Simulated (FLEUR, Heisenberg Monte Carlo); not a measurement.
**Anisotropy, exchange couplings and Dzyaloshinskii–Moriya interaction of 1 ML Mn on Ru(0001), fcc site, 2 substrate layers with FLEUR**

Wanted: anisotropy, exchange couplings and Dzyaloshinskii–Moriya interaction for 1 ML Mn on Ru(0001), fcc site, 2 substrate layers, with the cost of each step.

Method: LDA (VWN); all-electron FLAPW film, Dirac cores, scalar-relativistic bands, in FLEUR MaX-R8.1.

Most raw output is cut from this account.

## (1) The starting structure

The cell holds 3 atoms: 2 Ru and 1 Mn. Cell: a = 2.706 Å, b = 2.706 Å, c = 18.248 Å, α = 90.0°, β = 90.0°, γ = 120.0°. Pseudomorphic film on a typed substrate lattice, hard-sphere layer spacings, unrelaxed. Vacuum lies along c.

Structure file:

```xyz
3
Lattice="2.7058 0.0000 0.0000 -1.3529 2.3433 0.0000 0.0000 0.0000 18.2479" Properties=species:S:1:pos:R:3
Ru    0.0000    0.0000    7.0000
Ru    1.3529    0.7811    9.1409
Mn    0.0000    1.5622   11.2479
```

## (2) Self-consistent state

The force theorems are single passes in this state's potential, so it has to be converged first.

No symmetry is used, so that later steps may turn the spins freely; k and −k are joined. FLEUR takes the sheet as a true film: the images along c are dropped, heights are typed in bohr, and the vacuum on both sides is semi-infinite. inpgen writes inp.xml from crystal.txt; cutoffs, mixing, functional, smearing and local orbitals are then set in the file. The k list scf (kpts.xml, not shown) is a Γ-centred 14×14×1 mesh; where the ranks do not divide the number of points, some are split in two of half the weight.

The input, inp.xml:

```
<?xml version="1.0" encoding="UTF-8" standalone="no"?>
<fleurInput fleurInputVersion="0.39">
   <comment>
      MnRu2
   </comment>
   <calculationSetup>
      <cutoffs Kmax="3.24" Gmax="9.7" GmaxXC="9.7" numbands="0"/>
      <scfLoop itmax="120" minDistance="0.00002" maxIterBroyd="8" imix="Anderson" alpha="0.03" precondParam="0.0" spinf="2.0" sdNocoIR="T"/>
      <coreElectrons ctail="F" frcor="F" kcrel="0" coretail_lmax="0"/>
      <xcFunctional name="vwn" relativisticCorrections="F"/>
      <magnetism jspins="2" l_noco="F" l_ss="F">
         <qss>0.0 0.0 0.0</qss>
         <mtNocoParams l_mperp="F" l_mtNocoPot="F" l_relaxSQA="F" mag_mixing_scheme="0" mix_RelaxWeightOffD="1.0" l_constrained="F" mix_constr="1.0"/>
         <sourceFreeMag l_sourceFree="F" l_scaleMag="F" mag_scale="1.0"/>
      </magnetism>
      <soc l_soc="F" theta="0.0" phi="0.0" spav="F"/>
      <expertModes spex="0" secvar="F"/>
      <geometryOptimization l_f="F" forcealpha="1.0" forcemix="BFGS" epsdisp="0.00001" epsforce="0.00001"/>
      <ldaU l_linMix="F" mixParam="0.05" spinf="1.0"/>
   </calculationSetup>
   <cell>
      <bzIntegration valenceElectrons="43.0" mode="hist" fermiSmearingEnergy="0.00293995">
         <kPointListSelection listName="scf"/>
         <xi:include xmlns:xi="http://www.w3.org/2001/XInclude" href="kpts.xml"> </xi:include>
      </bzIntegration>
      <xi:include xmlns:xi="http://www.w3.org/2001/XInclude" href="sym.xml"> </xi:include>
      <filmLattice scale="1.0" dVac="13.53" dTilda="16.03">
         <bravaisMatrixFilm>
            <row-1>    5.1132214524806576    -0.0000001170874307</row-1>
            <row-2>   -2.5566106248470737     4.4281797315674236</row-2>
         </bravaisMatrixFilm>
         <vacuumEnergyParameters vacuum="1" spinUp="-.25" spinDown="-.25"/>
         <vacuumEnergyParameters vacuum="2" spinUp="-.25" spinDown="-.25"/>
      </filmLattice>
   </cell>
   <atomSpecies>
      <species name="Ruthenium (Ru)" element="Ru" atomicNumber="44">
         <mtSphere radius="2.35" gridPoints="777" logIncrement="0.016"/>
         <atomicCutoffs lmax="12" lnonsphr="8"/>
         <electronConfig flipSpins="F">
            <coreConfig>(1s1/2) (2s1/2) (2p1/2) (2p3/2) (3s1/2) (3p1/2) (3p3/2) (4s1/2) (3d3/2) (3d5/2)</coreConfig>
            <valenceConfig>(4p1/2) (4p3/2) (5s1/2) (4d3/2) (4d5/2)</valenceConfig>
            <stateOccupation state="(5s1/2)" spinUp="0.500000" spinDown="0.500000"/>
            <stateOccupation state="(4d3/2)" spinUp="1.400000" spinDown="1.400000"/>
            <stateOccupation state="(4d5/2)" spinUp="2.100000" spinDown="2.100000"/>
         </electronConfig>
         <energyParameters s="5" p="5" d="4" f="4"/>
         <lo type="SCLO" l="1" n="4" eDeriv="0"/>
      </species>
      <species name="Manganese 3.500" element="Mn" atomicNumber="25">
         <mtSphere radius="2.35" gridPoints="777" logIncrement="0.016"/>
         <atomicCutoffs lmax="12" lnonsphr="8"/>
         <electronConfig flipSpins="F">
            <coreConfig>(1s1/2) (2s1/2) (2p1/2) (2p3/2)</coreConfig>
            <valenceConfig>(3s1/2) (3p1/2) (3p3/2) (4s1/2) (3d3/2) (3d5/2)</valenceConfig>
            <stateOccupation state="(3d3/2)" spinUp="1.25" spinDown="0.75"/>
            <stateOccupation state="(3d5/2)" spinUp="3.0" spinDown="0.0"/>
         </electronConfig>
         <energyParameters s="4" p="4" d="3" f="4"/>
         <lo type="SCLO" l="0" n="3" eDeriv="0"/>
         <lo type="SCLO" l="1" n="3" eDeriv="0"/>
      </species>
   </atomSpecies>
   <atomGroups>
      <atomGroup species="Ruthenium (Ru)">
         <filmPos label="                   1">.0000000000 .0000000000 -4.0136719816</filmPos>
         <force calculate="T" relaxXYZ="TTT"/>
         <nocoParams  alpha="0.0" beta="0.0"/>
      </atomGroup>
      <atomGroup species="Ruthenium (Ru)">
         <filmPos label="                   2">-1.000/3.000 1.000/3.000 .0321386179</filmPos>
         <force calculate="T" relaxXYZ="TTT"/>
         <nocoParams  alpha="0.0" beta="0.0"/>
      </atomGroup>
      <atomGroup species="Manganese 3.500">
         <filmPos label="                   3">1.000/3.000 -1.000/3.000 4.0136719816</filmPos>
         <force calculate="T" relaxXYZ="TTT"/>
         <nocoParams  alpha="0.0" beta="0.0"/>
      </atomGroup>
   </atomGroups>
   <output dos="F" band="F" slice="F">
      <bandDOS minEnergy="-.5*Htr" maxEnergy="0.5*Htr" sigma="0.015" storeEVData="T"/>
      <plotting iplot="0" polar="F">
         <plot TwoD="T" vec1="  1.0  0.0  0.0" vec2="  0.0  1.0  0.0" vec3="  0.0  0.0  1.0" zero="  0.0  0.0 -0.5" file="plot"/>
      </plotting>
      <moessbauerParams electricFieldGradient="F" isomerShift="F" coreHyperfine="F" valenceHyperfine="F"/>
   </output>
</fleurInput>
```

The input, crystal.txt:

```
MnRu2
&input film=T cartesian=F /
2.70580026699  -0.00000006196  0.00000000000
-1.35290007984  2.34329179976  0.00000000000
0.00000000000  0.00000000000  1.00000000000
1.8897261246
1.0 1.0 1.0

3
44 0.00000000000  0.00000000000  -4.01367198163
44 0.66666666667  0.33333333333  0.03213861786
25 0.33333333333  0.66666666667  4.01367198163 : 3.500

&kpt div1=14 div2=14 div3=1 gamma=T /
```

Launch:

```bash
OMP_NUM_THREADS=1 inpgen -f crystal.txt -nosym -noco > inpgen.log  # inp.xml is then edited as shown
OMP_NUM_THREADS=1 mpirun -n 4 fleur_MPI > fleur.log
```

Run time: 13 min. Hardware: 4 MPI ranks of Intel Xeon Platinum 8488C (Sapphire Rapids), shared host; peak memory 0.84 GiB.

Spin moment in the muffin-tin sphere by atom:

| atom | spin moment in the muffin-tin sphere (μB) |
| --- | --- |
| Ru1 | -0.11 |
| Ru2 | -0.18 |
| Mn3 | 2.96 |

This step gave:

- free energy: -277864.1812 eV
- program's band gap on this mesh (in a metal only a level spacing): 0.01069 eV
- magnetization: 2.845 μB
- final state: ferromagnetic, with opposed induced moments

After 98 cycles the largest moment stands at 2.96 μB.

## (3) Anisotropy by the force theorem

Anisotropy is a small difference, so it is taken from sums over occupied states at a frozen potential, where most errors cancel.

One pass with spin–orbit coupling for each direction, from the saved density. The k list mae (kpts.xml, not shown) is a Γ-centred 27×27×1 mesh.

inp.xml, as its differences from that of step 2:

```diff
@@ -6,4 +6,4 @@
    <calculationSetup>
-      <cutoffs Kmax="3.24" Gmax="9.7" GmaxXC="9.7" numbands="0"/>
-      <scfLoop itmax="120" minDistance="0.00002" maxIterBroyd="8" imix="Anderson" alpha="0.03" precondParam="0.0" spinf="2.0" sdNocoIR="T"/>
+      <cutoffs Kmax="3.24" Gmax="9.7" GmaxXC="9.7" numbands="115"/>
+      <scfLoop itmax="1" minDistance="0.00002" maxIterBroyd="8" imix="Anderson" alpha="0.03" precondParam="0.0" spinf="2.0" sdNocoIR="T"/>
       <coreElectrons ctail="F" frcor="F" kcrel="0" coretail_lmax="0"/>
@@ -15,3 +15,3 @@
       </magnetism>
-      <soc l_soc="F" theta="0.0" phi="0.0" spav="F"/>
+      <soc l_soc="T" theta="0.0" phi="0.0" spav="F"/>
       <expertModes spex="0" secvar="F"/>
@@ -22,3 +22,3 @@
       <bzIntegration valenceElectrons="43.0" mode="hist" fermiSmearingEnergy="0.00293995">
-         <kPointListSelection listName="scf"/>
+         <kPointListSelection listName="mae"/>
          <xi:include xmlns:xi="http://www.w3.org/2001/XInclude" href="kpts.xml"> </xi:include>
@@ -87,2 +87,5 @@
    </output>
+   <forceTheorem>
+      <MAE theta="0.0 1.5707963 1.5707963" phi="0.0 0.0 1.5707963"/>
+   </forceTheorem>
 </fleurInput>
```

Launch:

```bash
OMP_NUM_THREADS=1 mpirun -n 4 fleur_MPI -warn_only > fleur.log
```

Elapsed: 3.1 min, on 4 MPI ranks; peak memory 1.8 GiB.

Anisotropy energies, by row:

| axis | x | y | z | band energy less the first axis' (meV a cell) |
| --- | --- | --- | --- | --- |
| z | 0 | 0 | 1 | 0 |
| x | 1 | 0 | 0 | -0.637 |
| y | 0 | 1 | 0 | -0.6365 |

Shape anisotropy is not in these numbers.

## (4) Cone spirals

A narrow cone is a small rotation, for which the force theorem holds; spirals of any q fit in this cell.

All spins tilt by 10° and precess with wavevector q. The points are the irreducible ones of a 6×6×1 mesh. The k list spirals (kpts.xml, not shown) is a Γ-centred 12×12×1 mesh.

inp.xml, as its differences from that of step 3:

```diff
@@ -6,3 +6,3 @@
    <calculationSetup>
-      <cutoffs Kmax="3.24" Gmax="9.7" GmaxXC="9.7" numbands="115"/>
+      <cutoffs Kmax="3.24" Gmax="9.7" GmaxXC="9.7" numbands="0"/>
       <scfLoop itmax="1" minDistance="0.00002" maxIterBroyd="8" imix="Anderson" alpha="0.03" precondParam="0.0" spinf="2.0" sdNocoIR="T"/>
@@ -10,3 +10,3 @@
       <xcFunctional name="vwn" relativisticCorrections="F"/>
-      <magnetism jspins="2" l_noco="F" l_ss="F">
+      <magnetism jspins="2" l_noco="T" l_ss="T">
          <qss>0.0 0.0 0.0</qss>
@@ -15,3 +15,3 @@
       </magnetism>
-      <soc l_soc="T" theta="0.0" phi="0.0" spav="F"/>
+      <soc l_soc="F" theta="0.0" phi="0.0" spav="F"/>
       <expertModes spex="0" secvar="F"/>
@@ -22,3 +22,3 @@
       <bzIntegration valenceElectrons="43.0" mode="hist" fermiSmearingEnergy="0.00293995">
-         <kPointListSelection listName="mae"/>
+         <kPointListSelection listName="spirals"/>
          <xi:include xmlns:xi="http://www.w3.org/2001/XInclude" href="kpts.xml"> </xi:include>
@@ -67,3 +67,3 @@
          <force calculate="T" relaxXYZ="TTT"/>
-         <nocoParams  alpha="0.0" beta="0.0"/>
+         <nocoParams  alpha="0.0" beta="0.1745329"/>
       </atomGroup>
@@ -72,3 +72,3 @@
          <force calculate="T" relaxXYZ="TTT"/>
-         <nocoParams  alpha="0.0" beta="0.0"/>
+         <nocoParams  alpha="0.0" beta="0.1745329"/>
       </atomGroup>
@@ -77,3 +77,3 @@
          <force calculate="T" relaxXYZ="TTT"/>
-         <nocoParams  alpha="0.0" beta="0.0"/>
+         <nocoParams  alpha="0.0" beta="0.1745329"/>
       </atomGroup>
@@ -88,3 +88,11 @@
    <forceTheorem>
-      <MAE theta="0.0 1.5707963 1.5707963" phi="0.0 0.0 1.5707963"/>
+      <spinSpiralDispersion>
+         <q>0.00000000 0.00000000 0.00000000</q>
+         <q>0.00000000 0.16666667 0.00000000</q>
+         <q>0.00000000 0.33333333 0.00000000</q>
+         <q>0.00000000 0.50000000 0.00000000</q>
+         <q>0.16666667 0.16666667 0.00000000</q>
+         <q>0.16666667 0.33333333 0.00000000</q>
+         <q>0.33333333 0.33333333 0.00000000</q>
+      </spinSpiralDispersion>
    </forceTheorem>
```

Wall time 53 s (4 MPI ranks); peak memory 0.7 GiB.

Spiral energies, by row:

| q1 | q2 | q3 | band energy less that at q = 0 (meV a cell) |
| --- | --- | --- | --- |
| 0 | 0 | 0 | 0 |
| 0 | 0.1667 | 0 | -4.65 |
| 0 | 0.3333 | 0 | -11.89 |
| 0 | 0.5 | 0 | -12.18 |
| 0.1667 | 0.1667 | 0 | -10.77 |
| 0.1667 | 0.3333 | 0 | -13.82 |
| 0.3333 | 0.3333 | 0 | -17.52 |

## (5) J_ij by Fourier transform

Energy differences over sin² of the cone give J(q); symmetry fills the mesh, and a Fourier sum gives the pairs.

J by shell of neighbours. Convention: E = -sum over ordered pairs of J e_i.e_j, unit vectors; induced moments turn with the spiral.

| from | to | distance (Å) | count | J (meV) |
| --- | --- | --- | --- | --- |
| Mn3 | Mn | 2.71 | 6 | -51.2 |
| Mn3 | Mn | 4.69 | 6 | -1.91 |
| Mn3 | Mn | 5.41 | 6 | -12.2 |
| Mn3 | Mn | 7.16 | 12 | -0.544 |

Pairs that symmetry makes alike are averaged. Farther pairs are folded with their periodic images: they enter the temperatures but not the table.

Derived from these couplings:

| Item | Value |
| --- | --- |
| distance up to which pairs are told from their periodic images | 8.117 Å |
| largest imaginary part left by the Fourier sum | 2.68e-14 meV |
| wavevector of the mean-field order | 0.3333, 0.3333, 0 reciprocal lattice |
| energy of the cheapest spiral on the q mesh, over sin² of its cone, a magnetic atom | -581.1 meV |
| its wavevector | 0.3333, 0.3333, 0 reciprocal lattice |
| ordering temperature, mean field | 1635 K |

## (6) Finite temperature

Classical unit spins on 24×24×1 cells (576 spins), 42 couplings a spin. Heat-bath moves, cooled from random spins, 300 sweeps to settle and 800 measured at each temperature, averaged over 4 runs.

It took 6.4 s on 4 threads; 26 s of CPU time.

| T (K) | net moment | heat capacity (k_B a spin) |
| --- | --- | --- |
| 245 | 0.01 | 1.07 |
| 327 | 0.01 | 1.08 |
| 409 | 0.01 | 1.07 |
| 491 | 0.01 | 1.19 |
| 572 | 0.01 | 1.33 |
| 654 | 0.01 | 1.33 |
| 736 | 0.02 | 1.62 |
| 818 | 0.02 | 1.81 |
| 899 | 0.02 | 2.15 |
| 981 | 0.02 | 1.59 |
| 1063 | 0.02 | 1.13 |
| 1145 | 0.02 | 0.89 |
| 1226 | 0.02 | 0.77 |
| 1308 | 0.02 | 0.58 |
| 1390 | 0.02 | 0.53 |
| 1472 | 0.02 | 0.46 |
| 1553 | 0.02 | 0.39 |
| 1635 | 0.02 | 0.35 |
| 1717 | 0.02 | 0.30 |

The cooled spins do not end in the run's own pattern, so only the heat capacity marks where order grows.

## (7) Dzyaloshinskii–Moriya interaction

Without an inversion centre the two senses of rotation can differ in energy; q and −q test that.

Flat spirals are solved without spin–orbit coupling, which is then added to first order for three rotation axes. The k list dmi (kpts.xml, not shown) is a Γ-centred 20×20×1 mesh.

inp.xml, as its differences from that of step 4:

```diff
@@ -15,3 +15,3 @@
       </magnetism>
-      <soc l_soc="F" theta="0.0" phi="0.0" spav="F"/>
+      <soc l_soc="F" theta="0.0" phi="0.0" spav="T"/>
       <expertModes spex="0" secvar="F"/>
@@ -22,3 +22,3 @@
       <bzIntegration valenceElectrons="43.0" mode="hist" fermiSmearingEnergy="0.00293995">
-         <kPointListSelection listName="spirals"/>
+         <kPointListSelection listName="dmi"/>
          <xi:include xmlns:xi="http://www.w3.org/2001/XInclude" href="kpts.xml"> </xi:include>
@@ -67,3 +67,3 @@
          <force calculate="T" relaxXYZ="TTT"/>
-         <nocoParams  alpha="0.0" beta="0.1745329"/>
+         <nocoParams  alpha="0.0" beta="1.5707963"/>
       </atomGroup>
@@ -72,3 +72,3 @@
          <force calculate="T" relaxXYZ="TTT"/>
-         <nocoParams  alpha="0.0" beta="0.1745329"/>
+         <nocoParams  alpha="0.0" beta="1.5707963"/>
       </atomGroup>
@@ -77,3 +77,3 @@
          <force calculate="T" relaxXYZ="TTT"/>
-         <nocoParams  alpha="0.0" beta="0.1745329"/>
+         <nocoParams  alpha="0.0" beta="1.5707963"/>
       </atomGroup>
@@ -88,11 +88,13 @@
    <forceTheorem>
-      <spinSpiralDispersion>
+      <DMI theta="0.0 1.5707963 1.5707963" phi="0.0 0.0 1.5707963">
+      <qVectors>
          <q>0.00000000 0.00000000 0.00000000</q>
-         <q>0.00000000 0.16666667 0.00000000</q>
-         <q>0.00000000 0.33333333 0.00000000</q>
-         <q>0.00000000 0.50000000 0.00000000</q>
-         <q>0.16666667 0.16666667 0.00000000</q>
-         <q>0.16666667 0.33333333 0.00000000</q>
-         <q>0.33333333 0.33333333 0.00000000</q>
-      </spinSpiralDispersion>
+         <q>0.24999998 0.00000002 0.00000000</q>
+         <q>-0.24999998 -0.00000002 -0.00000000</q>
+         <q>0.49999996 0.00000005 0.00000000</q>
+         <q>0.41666664 0.16666673 0.00000000</q>
+         <q>0.33333331 0.33333341 0.00000000</q>
+         <q>0.16666665 0.16666670 0.00000000</q>
+      </qVectors>
+      </DMI>
    </forceTheorem>
```

Elapsed: 2.6 min, on 4 MPI ranks; peak memory 1 GiB; 10 min of CPU time.

First order in the spin-orbit coupling, flat spirals. Spin orbit energy of spirals, by row:

| q1 | q2 | q3 | qx (Å⁻¹) | qy | qz | rotation axis z (meV a cell) | axis x | axis y |
| --- | --- | --- | --- | --- | --- | --- | --- | --- |
| 0 | 0 | 0 | 0 | 0 | 0 | 0 | 0 | 0 |
| 0.25 | 0 | 0 | 0.5805 | 0.3352 | 0 | 0 | 1.047 | -1.813 |
| -0.25 | 0 | 0 | -0.5805 | -0.3352 | 0 | 0 | -1.047 | 1.813 |
| 0.5 | 0 | 0 | 1.161 | 0.6703 | 0 | 0 | -0.0966 | 0.1673 |
| 0.4167 | 0.1667 | 0 | 0.9675 | 1.006 | 0 | 1.357 | -1.179 | -0.554 |
| 0.3333 | 0.3333 | 0 | 0.774 | 1.341 | 0 | 0.7497 | 0.001905 | -0.001088 |
| 0.1667 | 0.1667 | 0 | 0.387 | 0.6703 | 0 | 1.486 | 1.161 | -0.6705 |

Parts of the atoms at the smallest wavevector:

| atom | rotation axis z (meV) | axis x | axis y |
| --- | --- | --- | --- |
| Ru1 | 0 | -0.3026 | 0.5238 |
| Ru2 | 0 | 0.6332 | -1.097 |
| Mn3 | 0 | 0.7157 | -1.239 |

[end of part 1 of 2]

[Logs and program files are shortened in this print: banners, set-up blocks, solver, clock and traceback lines can be left out without a mark of their own.]

[Logs are printed without paths, hosts, clocks, repeated set-up lines and the standing remarks that a program may print on its own settings, such as how far it seeks lower states.]

[Hosts, paths, dates, database ids (printed as entryN), source tags and the programs' standing remarks are cut or masked in the printed files.]

[Where a cell is said to come from a database of computed structures, the database is the Materials Project.]
